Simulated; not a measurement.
# Ir(111) / 1 layer Rh(111) / Ir(111): resistance against film thickness, part 2 of 2

Wanted: interface resistance and thickness dependence for Ir(111) / 1 layer Rh(111) / Ir(111).

unnamed code; plane-wave DFT, PBEsol, PAW files; ballistic transport by layer matching (Landauer), zero bias.

So far. Step 5 (With 7 layers, k-mesh 16×16×1, film layers 7): The conductance of the junction is 1.8e15 S/m², 0.42 % over the 1.8e15 S/m² of the last finished run, within the error estimates, leads' steps apart, of 4.2 and 4.5 %.

## Step 6: With 9 layers, k-mesh 16×16×1, film layers 9

The stack now holds 9 film layers; the k-mesh follows the cell, and the energies span -0.27 to 0.27 eV.

System of this step: Ir(111) / 9 layers Rh(111) / Ir(111). The cell holds 17 atoms: 8 Ir and 9 Rh. Cell: a = 2.715 Å, b = 2.715 Å, c = 37.156 Å, α = 87.9°, β = 92.1°, γ = 120.0°. It derives from Ir and Rh. Regions: lead, 8 atoms (8 Ir); films, 9 atoms (9 Rh). The structure is stacked along c, and the current runs across the ab planes.

Input file input.yaml:

```yaml
crystal:
  lattice:
    - [2.7148657757, 0.0, 0.0]
    - [-1.3574328878, 2.3511427296, 0.0]
    - [-1.3574328878, 0.7837142432, 37.1230087311]
  atoms:
    - { symbol: Ir, position: [0.009951953, 0.990048047, 0.0298558589] }
    - { symbol: Ir, position: [0.3631891923, 0.6368108077, 0.0895675768] }
    - { symbol: Ir, position: [0.7164264316, 0.2835735684, 0.1492792947] }
    - { symbol: Ir, position: [0.0696636708, 0.9303363292, 0.2089910125] }
    - { symbol: Rh, position: [0.4226212952, 0.5773787048, 0.2678638857] }
    - { symbol: Rh, position: [0.7752993048, 0.2247006952, 0.3258979143] }
    - { symbol: Rh, position: [0.1279773143, 0.8720226857, 0.3839319429] }
    - { symbol: Rh, position: [0.4806553238, 0.5193446762, 0.4419659714] }
    - { symbol: Rh, position: [0.8333333333, 0.1666666667, 0.5] }
    - { symbol: Rh, position: [0.1860113429, 0.8139886571, 0.5580340286] }
    - { symbol: Rh, position: [0.5386893524, 0.4613106476, 0.6160680571] }
    - { symbol: Rh, position: [0.8913673619, 0.1086326381, 0.6741020857] }
    - { symbol: Rh, position: [0.2440453714, 0.7559546286, 0.7321361143] }
    - { symbol: Ir, position: [0.5970029958, 0.4029970042, 0.7910089875] }
    - { symbol: Ir, position: [0.9502402351, 0.0497597649, 0.8507207053] }
    - { symbol: Ir, position: [0.3034774744, 0.6965225256, 0.9104324232] }
    - { symbol: Ir, position: [0.6567147137, 0.3432852863, 0.9701441411] }
kpoints:
  mp_grid: { grid: [16, 16, 1] }
hamiltonian:
  xc: pbesol
scf:
  occupations: { method: fermi_dirac, width: 0.1 }
output:
  transmission:
    leads: [[0, 1]]
    kmesh: [30, 30]
    e_range: [-0.27, 0.27]
    de: 0.036
  write_potential: true
  write_density: true
  volumetric_format: npy
```

Launch:

```bash
> dft run input.yaml --threads 4 --pin off --max-ram 8192MiB --backend cpu --events-out ev --progress --plain --runs-dir out
```

Elapsed: 6.2 min, on 4 threads of Arm Neoverse N1, shared host; peak memory 2.4 GiB.

This step gave:

* free energy: -151441.2176 eV
* energy at zero smearing: -151440.8860 eV
* Fermi energy: 23.85 eV
* step of the lead's potential: 2.2 meV
* junction conductance per cell: 1.467 G₀
* estimated errors of the junction's conductance: 0.1, 0.8, 4.5, 1.7, 0.1 % (energy step, band edges, k-mesh, leads' steps, distance from neutral)
* area resistance that the stack adds (contact term taken off, spin by spin): 0.04315 fΩ m²

Per spin. The transmission, zone mean by energy, zero at the Fermi level:

```csv
energy (eV),"transmission, zone mean"
-0.270,1.40
-0.234,1.42
-0.198,1.46
-0.162,1.48
-0.126,1.48
-0.090,1.48
-0.054,1.48
-0.018,1.47
0.018,1.46
0.054,1.47
0.090,1.46
0.126,1.47
0.162,1.48
0.198,1.45
0.234,1.45
0.270,1.46
```

The conductance of the junction is 1.8e15 S/m², 0.27 % over the 1.8e15 S/m² of the last finished run, within the error estimates, leads' steps apart, of 4.5 and 4.5 %.

## Step 7: The ladder

Times are for 4 threads of Arm Neoverse N1, shared host. Results by setting:

```csv
no.,film layers,"area resistance that the stack adds (contact term taken off, spin by spin) (fΩ m²)",conductance of the junction (S/m²),time,memory (GiB)
1,1,0.03586,1.81e15,5.9 min,0.83
2,3,0.04454,1.78e15,9.6 min,1.2
3,5,0.04718,1.77e15,9.6 min,1.5
4,7,0.04466,1.78e15,2.5 min,1.3
5,9,0.04315,1.78e15,6.2 min,2.4
```

## Step 8: With 3 layers

The run is repeated with changed settings as a check of sensitivity.

This step: plane-wave DFT, PBEsol, PAW files; ballistic transport by layer matching (Landauer), zero bias; changed: scf.occupations.method = "cold", scf.occupations.width = 0.05.

System of this step: Ir(111) / 3 layers Rh(111) / Ir(111). The cell holds 11 atoms: 8 Ir and 3 Rh. Cell: a = 2.715 Å, b = 2.715 Å, c = 24.247 Å, α = 86.8°, β = 93.2°, γ = 120.0°. It derives from Ir and Rh. Regions: lead, 8 atoms (8 Ir); films, 3 atoms (3 Rh). The structure is stacked along c, and the current runs across the ab planes.

Input file input.yaml:

```yaml
crystal:
  lattice:
    - [2.7148657757, 0.0, 0.0]
    - [-1.3574328878, 2.3511427296, 0.0]
    - [-1.3574328878, 0.7837142432, 24.1966222359]
  atoms:
    - { symbol: Ir, position: [0.0152685128, 0.9847314872, 0.0458055385] }
    - { symbol: Ir, position: [0.3791388718, 0.6208611282, 0.1374166155] }
    - { symbol: Ir, position: [0.7430092309, 0.2569907691, 0.2290276926] }
    - { symbol: Ir, position: [0.1068795899, 0.8931204101, 0.3206387696] }
    - { symbol: Rh, position: [0.4703209574, 0.5296790426, 0.4109628721] }
    - { symbol: Rh, position: [0.8333333333, 0.1666666667, 0.5] }
    - { symbol: Rh, position: [0.1963457093, 0.8036542907, 0.5890371279] }
    - { symbol: Ir, position: [0.5597870768, 0.4402129232, 0.6793612304] }
    - { symbol: Ir, position: [0.9236574358, 0.0763425642, 0.7709723074] }
    - { symbol: Ir, position: [0.2875277948, 0.7124722052, 0.8625833845] }
    - { symbol: Ir, position: [0.6513981538, 0.3486018462, 0.9541944615] }
kpoints:
  mp_grid: { grid: [16, 16, 1] }
hamiltonian:
  xc: pbesol
scf:
  occupations: { method: cold, width: 0.05 }
output:
  transmission:
    leads: [[0, 1]]
    kmesh: [30, 30]
    e_range: [-0.27, 0.27]
    de: 0.036
  write_potential: true
  write_density: true
  volumetric_format: npy
```

The job ended after 3.9 min (4 threads; peak memory 1.2 GiB; 13 min of CPU time).

Numbers from this step:

```yaml
free_energy: -113408.4747 eV
energy_at_zero_smearing: -113408.4744 eV
fermi_energy: 24.72 eV
step_of_the_lead_s_potential: 7.4 meV
junction_conductance_per_cell: 1.468 G₀
estimated_errors_of_the_junction_s_conductance: 0, 0.3, 4.7, 2.2, 0.1 % (energy step, band edges, k-mesh, leads' steps, distance from neutral)
area_resistance_that_the_stack_adds_contact_term_taken_off_spin_by_spin: 0.04329 fΩ m²
```

Per spin. Transmission, zone mean against energy, zero at the Fermi level:

```csv
energy (eV),"transmission, zone mean"
-0.270,1.43
-0.234,1.43
-0.198,1.48
-0.162,1.48
-0.126,1.48
-0.090,1.49
-0.054,1.49
-0.018,1.47
0.018,1.45
0.054,1.47
0.090,1.44
0.126,1.45
0.162,1.43
0.198,1.43
0.234,1.42
0.270,1.44
```

With the changed settings the conductance of the junction moves by 0.24 % from the earlier run's 1.8e15 S/m².

## Step 9: Outcome

```yaml
area_resistance_1_layer: 0.0359 fΩ m²
area_resistance_3_layers: 0.0445 fΩ m²
area_resistance_5_layers: 0.0472 fΩ m²
area_resistance_7_layers: 0.0447 fΩ m²
area_resistance_9_layers: 0.0431 fΩ m²
```

In words: The stack adds 0.036 fΩ m² with 1 layer and 0.043 fΩ m² with 9. From 3 layers on no step exceeds the two runs' error estimates together, as expected where only the two interfaces scatter; half the mean, 0.022 fΩ m², is a rough coherent figure for one interface. Atoms sit on ideal sites and aren't relaxed. Spin-orbit coupling is left out, which matters for Ir. Rh(111) is stretched by 0.95 % in plane to fit Ir(111).

[Logs are printed without paths, hosts, clocks, repeated set-up lines and the standing remarks that a program may print on its own settings, such as how far it seeks lower states.]

[Hosts, paths, dates, database ids (printed as entryN), source tags and the programs' standing remarks are cut or masked in the printed files.]
